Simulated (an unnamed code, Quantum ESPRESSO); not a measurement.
Computed results, one entry a study.

**Complex bands of BeS, zinc blende type, lattice constant set to 4.653 Å**

It takes space group F-43m (No. 216, cubic). The conventional cell has a = 4.653 Å, b = 4.653 Å, c = 4.653 Å, α = 90.00°, β = 90.00°, γ = 90.00°. Nearest to Be lie 4 S at 2.01 Å. Nearest to S lie 4 Be at 2.01 Å. Farther neighbours and most contacts between anions are not listed.

```xyz
4
Lattice="3.2902 0.0000 0.0000 0.0000 3.2902 0.0000 0.0000 0.0000 4.6530" Properties=species:S:1:pos:R:3 pbc="T T T"
Be    0.0000    0.0000    0.0000
S     1.6451    0.0000    1.1632
Be    1.6451    1.6451    2.3265
S     0.0000    1.6451    3.4897
```

| Item | Value |
| --- | --- |
| method | plane-wave DFT, LDA, GBRV ultrasoft pseudopotentials (and 2 further levels or steps) |
| program | Quantum ESPRESSO 7.5 and the unnamed code |
| settings of one run | cutoff 40 Ry, fixed occupations, nbnd 14, SCF threshold 1.00e-9 Ry, gbrv-lda-1.5 potentials, 8×8×6 k-mesh, mpi ranks 2, pools 2, omp threads 1 |
| notes | The structure was built from a prototype and need not be the compound’s stable phase. A semilocal gap is too small, often by a third to a half and by more in narrow-gap crystals, so real barriers decay faster. |
| gap on the SCF mesh | 2.60 eV |
| smallest κ at mid-gap among the four k points, at (1/2, 1/2) | 0.276 Å⁻¹ |
| peak of the smallest κ in the stop band at the zone centre | 0.347 Å⁻¹ |
| peak of the smallest κ in the stop band at (1/2, 0) | 0.402 Å⁻¹ |
| peak of the smallest κ in the stop band at (1/4, 0) | 0.395 Å⁻¹ |
| energy of the peak at the zone centre, over the highest filled level | 1.92 eV |
| peak at the zone centre by the unnamed code | 0.347 Å⁻¹ |

With a gap of 2.60 eV on the mesh, the smallest κ at mid-gap among the four k points, at (1/2, 1/2) is 0.276 Å⁻¹ (LDA, GBRV ultrasoft). For a barrier with the Fermi level at mid-gap the slowest state found, at (1/2, 1/2), loses a factor of ten in probability every 4.2 Å or so.

Measured cost of this study's runs, whether or not they are used above (LDA, BeS, 4 atoms), on shared hosts:

| program | run | k-mesh | cutoff | hardware | runs | wall time |
| --- | --- | --- | --- | --- | --- | --- |
| unnamed code | SCF and transmission | 8×8×6 | 420 eV | 2 threads of Intel Xeon Platinum 8375C at 2.90GHz (Ice Lake) | 1 | 6 s |

Each time is that of one step. Some steps read the files of earlier runs, which need not all be listed here.

[Logs are printed without paths, hosts, clocks, repeated set-up lines and the standing remarks that a program may print on its own settings, such as how far it seeks lower states.]

[Hosts, paths, dates, database ids (printed as entryN), source tags and the programs' standing remarks are cut or masked in the printed files.]

[Maps of the electrostatic potential energy from the unnamed code leave out the sawtooth potential of an applied field or a dipole correction, so their vacuum need not be flat; planar profiles and work functions include it.]
